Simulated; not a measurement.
## ZrSe2 (1H sheet): Hubbard U and Hund's J by constrained RPA

How strongly is the local Coulomb interaction screened in ZrSe2 (1H sheet)?

Method: non-magnetic PBEsol, then constrained RPA, plane waves, PAW.

## Step 1: Starting point

The cell holds 3 atoms: 1 Zr and 2 Se. Its edges and angles: a = 3.644 Å, b = 3.644 Å, c = 30.630 Å, α = 90.0°, β = 90.0°, γ = 120.0°. Vacuum lies along c.

The structure was relaxed with PBEsol. The structure was generated from a model, not taken from a measurement. The runs that relaxed it are not among those shown. The program's search for lower electronic states was switched off, so nothing shows that the state found is the lowest. The default PAW set here is soft_2. Its files were made with PBE. The Coulomb interaction is cut off across the vacuum.

## Step 2: PBEsol bands and orbital weights

This step: DFT, PBEsol, plane waves, PAW.

The input, input.yaml:

```yaml
crystal:
  lattice:
    - [-3.15596551, 1.82209753, 0.0]
    - [0.0, -3.64419507, 0.0]
    - [0.0, 0.0, 30.62976044]
  atoms:
    - { symbol: Zr, position: [0.0, 0.0, 0.3113549128] }
    - { symbol: Se, position: [0.3333333333, 0.6666666667, 0.3662610934] }
    - { symbol: Se, position: [0.3333333333, 0.6666666667, 0.2564487321] }
  periodic: [true, true, false]
kpoints:
  mp_grid: { grid: [6, 6, 1] }
  band_path:
    path:
      - [0.0, 0.0, 0.0]
      - [0.5, 0.0, 0.0]
      - [0.33333333, 0.33333333, 0.0]
      - [0.0, 0.0, 0.0]
    npoints: 10
hamiltonian:
  xc: pbesol
scf:
  occupations: { method: gaussian, width: 0.08 }
  n_extra_bands: 19
  max_iter: 150
  lower_state_search: "off"
output:
  eigenvalues: true
  forces: true
  stress: true
  fatbands: true
  write_density: true
  write_potential: true
  elf: true
  volumetric_format: npy
```

Command:

```
dft run input.yaml --threads 4 --pin off --max-ram 14745MiB --backend cpu --events-out ev --progress --plain --runs-dir out
```

Numbers of over 12 decimals in the logs are rounded to 6 here.

Output:

```text
scf.n_extra_bands = 19 over 22 filled bands (N_el = 44.0): the run solves 41 bands
Engine: dft, aarch64-unknown-linux-gnu
Pseudopotentials: kind: paw
Pseudopotential: Zr, paw, valence charge 12, recommended cutoff 420 eV (normal), Zr.paw
Pseudopotential: Se, paw, valence charge 16, recommended cutoff 420 eV (normal), Se.paw
Functional definition: PBEsol
  exchange = pbesol_x
  correlation = pbesol_c
Crystal: 3 atoms, lattice volume = 352.271 Å³
Basis set: ecut = 420 eV, 6799 PW (Γ), exchange–correlation on 50×50×432 points (8 copies of the dense FFT grid, shifted against one another)
Bands: 41, of which v1, the nominal top of the filled ones, is band 22 counted from 1 (21 counted from 0)
Symmetry: 12 space group operations
Space group: P-6m2 (ITA 187), of the structure as read, at distance tolerance 7.1e-5 Å
k-points: 7 of 36 (time reversal used)
Non-local potential: Zr, projectors of the file, l = 0: 3, l = 1: 2, l = 2: 2, l = 3: 2
Non-local potential: Se, projectors of the file, l = 0: 2, l = 1: 2, l = 2: 3, l = 3: 1
PAW form: soft (Blöchl's): semilocal exchange-correlation on the pseudo side does not see the compensation charge
PAW frozen core: Zr, regenerated for the run's functional, and the local potential with it (the file was generated under x = pbe(κ = 0.804, μ = 0.219515), c = pbe(β = 0.066725))
PAW frozen core: Se, regenerated for the run's functional, and the local potential with it (the file was generated under x = pbe(κ = 0.804, μ = 0.219515), c = pbe(β = 0.066725))
PAW one-centre angular grid: Zr, 590 points (default); XC on 64 Gauss nodes
PAW one-centre angular grid: Se, 590 points (default); XC on 64 Gauss nodes
Initial density: superposition of atomic densities (neutral atoms: chi_scale 0, normalization atom), corrected by the library's trained network
Initial wavefunctions: pseudopotential atomic-orbital guess
Functional: x = pbesol(κ = 0.804, μ = 0.123457), c = pbesol(β = 0.046)
SCF iter   1: F=—  HF=-14980.587614 eV  |F-HF|=—  |Δ(HF+E_count)|=         —  Δρ=2.00e-3  dr2=1.01e-2  ethr=1.77e-3  ⟨swp⟩=9.4  Hψ=1805  notcnv=0  defer=57
preconditioner: auto → Resta (q_TF=auto, 1.929 Å⁻¹)  ε∞=1.4  [insulator: Δε(μ)=0.850 eV  Ē_g=12.243 eV  σ=0.080 eV  W_gap=1.00  n_scr=18 (ndim 8)  ℏωp=7.9 eV  f_vac=0.770  D(μ)=0.00/eV (n_scr^D=0)  ε∞_Penn≈1.4  vacuum switching on, ρ_ref=1.1e-2 e/Å³]
SCF iter   2: F=—  HF=-14980.588000 eV  |F-HF|=—  |Δ(HF+E_count)|=   3.86e-4  Δρ=1.17e-3  dr2=7.15e-3  ethr=2.29e-5  ⟨swp⟩=3.7  Hψ=564  notcnv=0  defer=89
SCF iter   3: F=—  HF=-14980.589118 eV  |F-HF|=—  |Δ(HF+E_count)|=   1.12e-3  Δρ=7.84e-4  dr2=4.60e-3  ethr=1.63e-5  ⟨swp⟩=2.4  Hψ=256  notcnv=0  defer=89
SCF iter   4: F=—  HF=-14980.589357 eV  |F-HF|=—  |Δ(HF+E_count)|=   2.39e-4  Δρ=1.88e-4  dr2=6.10e-5  ethr=1.05e-5  ⟨swp⟩=2.1  Hψ=243  notcnv=0  defer=89
SCF iter   5: F=—  HF=-14980.589544 eV  |F-HF|=—  |Δ(HF+E_count)|=   1.87e-4  Δρ=2.64e-5  dr2=2.67e-6  ethr=1.39e-7  ⟨swp⟩=3.9  Hψ=451  notcnv=0  defer=89
SCF iter   6: F=—  HF=-14980.589544 eV  |F-HF|=—  |Δ(HF+E_count)|=   7.71e-8  Δρ=1.08e-5  dr2=1.91e-7  ethr=6.06e-9  ⟨swp⟩=3.6  Hψ=331  notcnv=0  defer=93
SCF iter   7: F=-14980.589545 eV  HF=-14980.589545 eV  |F-HF|=1.30e-8  |Δ(HF+E_count)|=   4.72e-7  Δρ=1.84e-6  dr2=1.33e-8  ethr=2.27e-10  ⟨swp⟩=31.1  Hψ=3436  notcnv=0
SCF 1 converged in 7 iterations: F = -14980.589545 eV  dr2 = 1.33e-8
  greatest PAW one-centre occupation: 1.000 electrons in one spin orbital (limit 2), on the Se atom at site 2 (counted from 0), in its partial waves of l = 2
NSCF: frozen V_eff on 31 k-points
SCF converged after 7 iterations
Free energy (F): -14980.589545 eV
Harris-Foulkes:  -14980.589545 eV  (|F-HF|=1.30e-8)
Internal energy: -14980.589545 eV  (E = F + TS)
E sigma→0 (E₀):  -14980.589545 eV
Fermi energy:    -5.977436 eV
--- Per-component energies (eV) ---
  E_band       = -1528.004064
  E_kinetic    = 571.415270
  E_local      = -95644.092656  (includes V_loc(G=0)·N_el)
  E_nonlocal   = -1105.477681
  E_hartree    = 47341.084299
  E_xc         = -368.019195
  E_vxc        = -387.592614  (∫ρ·V_xc dr)
  E_paw        = -6634.840936  (= ΣΔE_a)
  E_vpaw       = 355.561694  (= ΣTr[D̂ρ^β])
  E_aug_tail   = -0.001150  (compensation charges beyond the density's cutoff)
  E_ewald      = 40857.159884
  E_core_change = 2.182621  (= ΣΔE_core)
  E_smearing   = -0.000000  (= −TS)
  E_closure    = -0.000000  (closes the sum)
  Σ components = -14980.589545   (vs F -14980.589545, Δ=0.00e0)
--- Forces (eV/Å), atoms counted from 1 ---
  atom   1  Zr     0.00000000     0.00000000     0.00000000
  atom   2  Se    -0.00000000     0.00000000    -0.01117053
  atom   3  Se     0.00000000     0.00000000     0.01117053
  max |Σ_I F_I| component: 8.33e-17 eV/Å
--- 2D stress c σ (N/m, compression-positive) ---
        0.087413       0.000000       0.000000
        0.000000       0.087413       0.000000
        0.000000       0.000000       0.000000
  P = ½ c Tr σ = 0.0874 N/m
--- Band table (eV; the first three rows and the last of 7) ---
  k-point 0: bands = [... 18 lower, -7.4834, -6.7707, -6.5395, -6.5395, -4.3477, -2.6156, -2.6156, -2.4968, ... 15 higher]
  k-point 1: bands = [... 18 lower, -7.6309, -7.2516, -6.9870, -6.4132, -4.8002, -2.7833, -2.7448, -2.6978, ... 15 higher]
  k-point 2: bands = [... 18 lower, -8.7758, -7.6426, -6.8218, -6.6972, -5.5639, -2.7671, -2.5197, -2.1089, ... 15 higher]
  k-point 6: bands = [... 18 lower, -8.8866, -8.6148, -7.8757, -6.9814, -4.8004, -3.4015, -1.6839, -1.5971, ... 15 higher]
  ° read free of the cell's end (the report's vacuum.weakly_bound_levels)
```

Wall time 18 s (4 threads of Arm Neoverse V1, shared host); peak memory 0.8 GiB; 72 s of CPU time.

This step gave:

```yaml
filled_bands: 22
gap: 0.7060 eV
valence_top_at: k = (0.100, 0.100, 0.000)
conduction_bottom_at: k = (0.400, 0.000, 0.000)
least_direct_gap: 1.046 eV
```

The gap is indirect, with the least direct gap 0.34 eV higher.

The electronic bands at the labelled points (eV, zero at the Fermi level):

```tsv
point	band 19	band 20	band 21	band 22	band 23	band 24	band 25	band 26
Γ	-1.51	-0.79	-0.56	-0.56	1.63	3.36	3.36	3.48
halfway	-2.25	-1.36	-1.05	-0.59	0.72	3.19	3.27	3.50
M	-2.82	-1.93	-0.81	-0.67	0.44	3.39	3.72	4.22
halfway	-2.77	-1.97	-1.68	-0.85	0.79	3.12	3.95	4.45
K	-2.91	-2.64	-1.90	-1.00	1.18	2.58	4.29	4.38
halfway	-2.41	-1.83	-1.24	-0.41	0.63	2.99	3.44	3.48
Γ	-1.51	-0.79	-0.56	-0.56	1.63	3.36	3.36	3.48
```

Of the projections kept (Zr 4d, Se 4p), the largest for each band there; the rest of the weight can lie on other orbitals:

```tsv
point	band 19	band 20	band 21	band 22	band 23	band 24	band 25	band 26
Γ	Zr 4d 0.52	Se 4p 0.98	Se 4p 0.62	Se 4p 0.62	Zr 4d 0.68	Zr 4d 0.61	Zr 4d 0.61	Se 4p 0.51
M	Se 4p 0.70	Se 4p 0.58	Se 4p 0.85	Se 4p 0.93	Zr 4d 0.64	Zr 4d 0.95	Zr 4d 0.82	Zr 4d 0.51
K	Se 4p 0.82	Se 4p 0.71	Se 4p 0.97	Se 4p 0.74	Zr 4d 0.82	Zr 4d 0.86	Zr 4d 0.50	Zr 4d 0.68
Γ	Zr 4d 0.52	Se 4p 0.98	Se 4p 0.62	Se 4p 0.62	Zr 4d 0.68	Zr 4d 0.61	Zr 4d 0.61	Se 4p 0.51
```

ELF in the ca plane at fractional y = 0.667, with atoms of Se within 0.2 Å of it. It is the smooth field of the valence electrons, not physical close to the nuclei.

Values, 6 rows by 16 columns, each cell a mean:
```
0.00 0.00 0.00 0.00 0.00 0.02 0.13 0.27 0.17 0.18 0.26 0.16 0.03 0.00 0.00 0.00
0.00 0.00 0.00 0.00 0.00 0.05 0.28 0.44 0.21 0.17 0.43 0.32 0.08 0.01 0.00 0.00
0.00 0.00 0.00 0.00 0.03 0.36 0.76 0.75 0.48 0.37 0.75 0.78 0.46 0.06 0.00 0.00
0.00 0.00 0.00 0.00 0.08 0.57 0.83 0.41 0.55 0.46 0.44 0.77 0.67 0.13 0.00 0.00
0.00 0.00 0.00 0.00 0.07 0.53 0.83 0.55 0.55 0.46 0.57 0.80 0.64 0.11 0.00 0.00
0.00 0.00 0.00 0.00 0.02 0.25 0.67 0.74 0.40 0.30 0.73 0.71 0.33 0.03 0.00 0.00
```
Columns run along c (16.0 Å, from fractional 0.02 to 0.55 of the cell), rows up along a (3.6 Å). Atoms in or near the plane, at fractional coordinates: Se at (0.37, 0.33), Se at (0.26, 0.33).

Electrostatic potential energy in the ca plane at fractional y = 0.667, with atoms of Se within 0.2 Å of it. With pseudopotentials it is smooth inside the atoms' cores, unlike the true potential.

Values in eV, 6 rows by 16 columns, each cell a mean:
```
  0   0   0   0   0   0  -1  -3 -11 -13  -4  -1   0   0   0   0
  0   0   0   0   0   0  -1  -4 -10 -12  -5  -2   0   0   0   0
  0   0   0   0   0   0  -8 -19  -8  -7 -18 -11  -1   0   0   0
  0   0   0   0   0  -1 -15 -16 -12  -9 -17 -17  -1   0   0   0
  0   0   0   0   0   0 -14 -19 -11  -8 -20 -17  -1   0   0   0
  0   0   0   0   0   0  -5 -13  -8  -8 -13  -7   0   0   0   0
```
Columns run along c (16.0 Å, from fractional 0.02 to 0.55 of the cell; values clipped at the 3rd and 97th percentile), rows up along a (3.6 Å). Atoms in or near the plane, at fractional coordinates: Se at (0.37, 0.33), Se at (0.26, 0.33).

## Step 3: Constrained RPA: Zr d, bands c1 to c5, 6×6×1 mesh, medium accuracy

Constrained RPA screens the interaction with every transition except those inside the target bands, which a later many-body model would treat itself.

This step: constrained RPA on PBEsol, plane waves, PAW.

input.yaml, the sections that differ from step 2:

```yaml
kpoints:
  mp_grid: { grid: [6, 6, 1] }
output:
  crpa:
    kmesh: [6, 6, 1]
    target_bands: [c1, c5]
    projections: [{ species: Zr, l: d, shell: 4 }]
  local_orbitals:
    kmesh: [12, 12, 1]
    orbitals: [{ species: Zr, l: d, shell: 4 }]
    window: { bands: [c1, c5] }
    seedname: lo
# crystal, hamiltonian, scf: as in step 2
```

Output:

```text
[...]
Crystal: 3 atoms, lattice volume = 352.271 Å³
Basis set: ecut = 420 eV, 6799 PW (Γ)
Bands: 41, of which v1, the nominal top of the filled ones, is band 22 counted from 1 (21 counted from 0)
Symmetry: 12 space group operations
[...]
k-points: 7 of 36 (time reversal used)
[...]
SCF iter   1: F=—  HF=-14980.587693 eV  |F-HF|=—  |Δ(HF+E_count)|=         —  Δρ=2.00e-3  dr2=1.01e-2  ethr=1.77e-3  ⟨swp⟩=9.4  Hψ=1805  notcnv=0  defer=57
[...]
SCF iter   7: F=-14980.589571 eV  HF=-14980.589571 eV  |F-HF|=4.93e-9  |Δ(HF+E_count)|=   4.05e-7  Δρ=1.84e-6  dr2=1.32e-8  ethr=2.27e-10  ⟨swp⟩=21.0  Hψ=2243  notcnv=0
SCF 1 converged in 7 iterations: F = -14980.589571 eV  dr2 = 1.32e-8
[...]
NSCF: frozen V_eff on 22 k-points
[...]
cRPA screening: q 1/36
cRPA screening: q 2/36
cRPA screening: q 8/36 (q-point 3)
cRPA screening: q 14/36 (q-point 4)
cRPA screening: q 17/36 (q-point 8)
cRPA screening: q 23/36 (q-point 9)
cRPA screening: q 35/36 (q-point 15)
SCF converged after 7 iterations
Free energy (F): -14980.589571 eV
[...]
Internal energy: -14980.589571 eV  (E = F + TS)
E sigma→0 (E₀):  -14980.589571 eV
Fermi energy:    -5.977389 eV
[...]
--- Band table (eV; the first three rows and the last of 7) ---
  k-point 0: bands = [... 18 lower, -7.4833, -6.7707, -6.5395, -6.5395, -4.3476, -2.6155, -2.6155, -2.4967, ... 15 higher]
  k-point 1: bands = [... 18 lower, -7.6308, -7.2516, -6.9869, -6.4132, -4.8002, -2.7832, -2.7448, -2.6977, ... 15 higher]
  k-point 2: bands = [... 18 lower, -8.7757, -7.6426, -6.8218, -6.6972, -5.5639, -2.7671, -2.5196, -2.1088, ... 15 higher]
  k-point 6: bands = [... 18 lower, -8.8866, -8.6148, -7.8756, -6.9813, -4.8003, -3.4015, -1.6838, -1.5971, ... 15 higher]
  ° read free of the cell's end (the report's vacuum.weakly_bound_levels)
  °? not known for the slab's own: over its row's bound_up_to_ev there, or no deeper under its free states than its continued_xc_part_ev in size
--- cRPA (band scheme, projected local orbitals): target bands 23..27 (1-based), 5 Wannier function(s), 6×6×1 mesh, 54 bands' worth read of 59 solved, ecut_chi 136.0 eV, v(q+G=0) probe_charge, pair densities all_electron ---
  χ-basis size per q: N_G = 1224..1302
  window electrons = 0.0000, filled by tetrahedron_uncorrected; constrained ε̄⁻¹(q = 0, 0) head = 0.475579; min gauge Gram eig = 0.4677
  Kanamori averages over each shell's own Wannier functions (sites counted from 0, functions from 1):
    Site 0, 4D, 5 of 5 d orbitals (Wannier functions 1, 2, 3, 4, 5; wannier90's mr 1, 2, 3, 4, 5):
      screened: U = 2.0279 eV, U' = 1.6423 eV, J = 0.1865 eV
      screened d-shell averages: U_bar = F0 = 1.7195 eV, J_bar = 0.2636 eV
      screened, to within: U = 3.6e-3 eV, U' = 3.6e-3 eV, J = 3.5e-4 eV
      screened d-shell averages, to within: U_bar = 2.9e-3 eV, J_bar = 5.2e-4 eV
      bare: V = 8.5477 eV, V' = 7.9575 eV, J = 0.2831 eV
      bare d-shell averages: V_bar = F0 = 8.0756 eV, J_bar = 0.4011 eV
  Hermiticity witness max|P − P†| over intra, direct and exchange elements: 1.24e-14 eV (screened), 8.88e-16 eV (bare)
  Reality witness max|Im| over intra, direct and exchange elements: 1.61e-12 eV (screened), 4.04e-14 eV (bare)
```

It took 8.5 min on 4 threads; peak memory 2.1 GiB.

This step gave:

| Property | Result |
| --- | --- |
| U | 2.028 eV |
| U prime (inter-orbital) | 1.642 eV |
| J | 0.1865 eV |
| bare V | 8.548 eV |
| bare J | 0.2831 eV |
| stated bound on U | 0.003557 eV |
| U over bare V | 0.2372 |
| electrons in the window | 0 |
| head of the constrained inverse dielectric matrix | 0.4756 |
| least eigenvalue of the projection's overlap | 0.4677 |
| target functions | 5 |
| bands in the sums | 54 |
| r.m.s. miss of the model bands | 0.001073 eV |
| width of the target bands | 4.706 eV |
| weight of the projected orbitals in the window | 0.6614 |

On the Zr d shell, screening brings the on-site interaction from 8.5 eV down to U = 2.03 eV.

Kanamori averages over each shell's functions. Crpa shells, by row:

```tsv
site	element	shell	orbitals	U (eV)	U' (eV)	J (eV)	bare V (eV)	bare V' (eV)	bare J (eV)	bound on U (eV)
1	Zr	4D	5	2.028	1.642	0.1865	8.548	7.958	0.2831	0.003557
```

Density-density elements U_iijj, eV. U matrix, by row:

```tsv
orbital	Zr1 dz2	Zr1 dxz	Zr1 dyz	Zr1 dx2-y2	Zr1 dxy
Zr1 dz2	2.264	1.735	1.735	1.664	1.664
Zr1 dxz	1.735	1.926	1.555	1.59	1.589
Zr1 dyz	1.735	1.555	1.926	1.589	1.59
Zr1 dx2-y2	1.664	1.59	1.589	2.012	1.712
Zr1 dxy	1.664	1.589	1.59	1.712	2.012
```

Exchange elements U_ijji, eV. J matrix, by row:

```tsv
orbital	Zr1 dz2	Zr1 dxz	Zr1 dyz	Zr1 dx2-y2	Zr1 dxy
Zr1 dz2	-	0.145	0.145	0.253	0.253
Zr1 dxz	0.145	-	0.186	0.19	0.176
Zr1 dyz	0.145	0.186	-	0.176	0.19
Zr1 dx2-y2	0.253	0.19	0.176	-	0.15
Zr1 dxy	0.253	0.176	0.19	0.15	-
```

Projected local orbitals of the target window. The electronic bands at the labelled points (eV, zero at the Fermi level; # counts the bands kept):

```tsv
point	#1	#2	#3	#4
Γ	1.63	3.36	3.36	3.48
halfway	0.72	3.19	3.27	3.50
M	0.44	3.39	3.72	4.22
halfway	0.79	3.12	3.95	4.45
K	1.18	2.58	4.29	4.38
halfway	0.63	2.99	3.44	3.48
Γ	1.63	3.36	3.36	3.48
```

The same for Kohn-Sham, solved directly:

```tsv
point	#1	#2	#3	#4
Γ	1.63	3.36	3.36	3.48
M	0.44	3.39	3.72	4.22
K	1.18	2.58	4.29	4.38
Γ	1.63	3.36	3.36	3.48
```

The first set of electronic bands as a text plot (rows in eV, shown from 0.4 to 3.4 only):

```
    3.4 |*****      **    ********                  *************
    3.3 | **********  ****        *            ***    ***  *****
    3.1 |         ****             *              **     ****
    3.0 |                           *        **     *****
    2.9 |                            *
    2.7 |                             **   **
    2.6 |                               ***
    2.5 |
    2.4 |
    2.2 |
    2.1 |
    2.0 |
    1.8 |
    1.7 |
    1.6 |***                                                 ****
    1.5 |   **                                             **
    1.3 |
    1.2 |     **                        ***              **
    1.1 |                             **   **
    0.9 |       **                  **
    0.8 |                          *         **       ***
    0.7 |         **              *            ***  **
    0.6 |                      ***                **
    0.4 |           ***********
         Γ                   M           K                      Γ
```

Onsite levels, by row:

```tsv
orbital	level less Fermi level (eV)
Zr1 dz2	2.219
Zr1 dxz	4.254
Zr1 dyz	4.254
Zr1 dx2-y2	2.646
Zr1 dxy	2.646
```

Largest distinct elements between sites. Hoppings, by row:

```tsv
from	to	cell	distance (Å)	t (eV)
Zr1 dz2	Zr1 dxy	1 0 0	3.644	-0.4873
Zr1 dx2-y2	Zr1 dz2	1 0 0	3.644	0.4812
Zr1 dx2-y2	Zr1 dxy	1 0 0	3.644	0.4684
Zr1 dx2-y2	Zr1 dz2	0 -1 0	3.644	-0.3628
Zr1 dxy	Zr1 dz2	0 1 0	3.644	-0.3462
Zr1 dxy	Zr1 dx2-y2	0 1 0	3.644	-0.2908
Zr1 dxy	Zr1 dxy	0 1 0	3.644	0.265
Zr1 dyz	Zr1 dxz	2 2 0	7.288	0.2106
Zr1 dxz	Zr1 dxz	0 -1 0	3.644	-0.1821
Zr1 dyz	Zr1 dyz	-1 0 0	3.644	-0.1708
Zr1 dx2-y2	Zr1 dx2-y2	-1 -1 0	3.644	0.1624
Zr1 dxz	Zr1 dxz	1 1 0	3.644	-0.1481
```

## Step 4: What came out

- Zr d: U 2.03 eV, U′ 1.64 eV, J 0.19 eV, bare V 8.5 eV
- method: constrained RPA on non-magnetic PBEsol, 6×6×1 mesh, static; search for lower states off

For Zr d, screening cuts the on-site interaction from 8.55 eV to 2.03 eV. U − 2J differs from U′ by +0.01 eV, so the Kanamori relation holds well. U is 0.43 times the width of the target bands. The window Zr d is empty, so it holds no transition to leave out and its U is the fully screened RPA value. The parent state is non-magnetic and the interaction static (zero frequency); U depends on the window and the orbitals, so it belongs to this model alone.

[Paths, hosts, dates, memory and timing lines, banners, echoed tables and standing remarks are left out of the program output.]

[Logs are printed without paths, hosts, clocks, repeated set-up lines and the standing remarks that a program may print on its own settings, such as how far it seeks lower states.]

[Runs of the session that timed out or met a known fault of the program may be left out.]

[Hosts, paths, dates, database ids (printed as entryN), source tags and the programs' standing remarks are cut or masked in the printed files.]
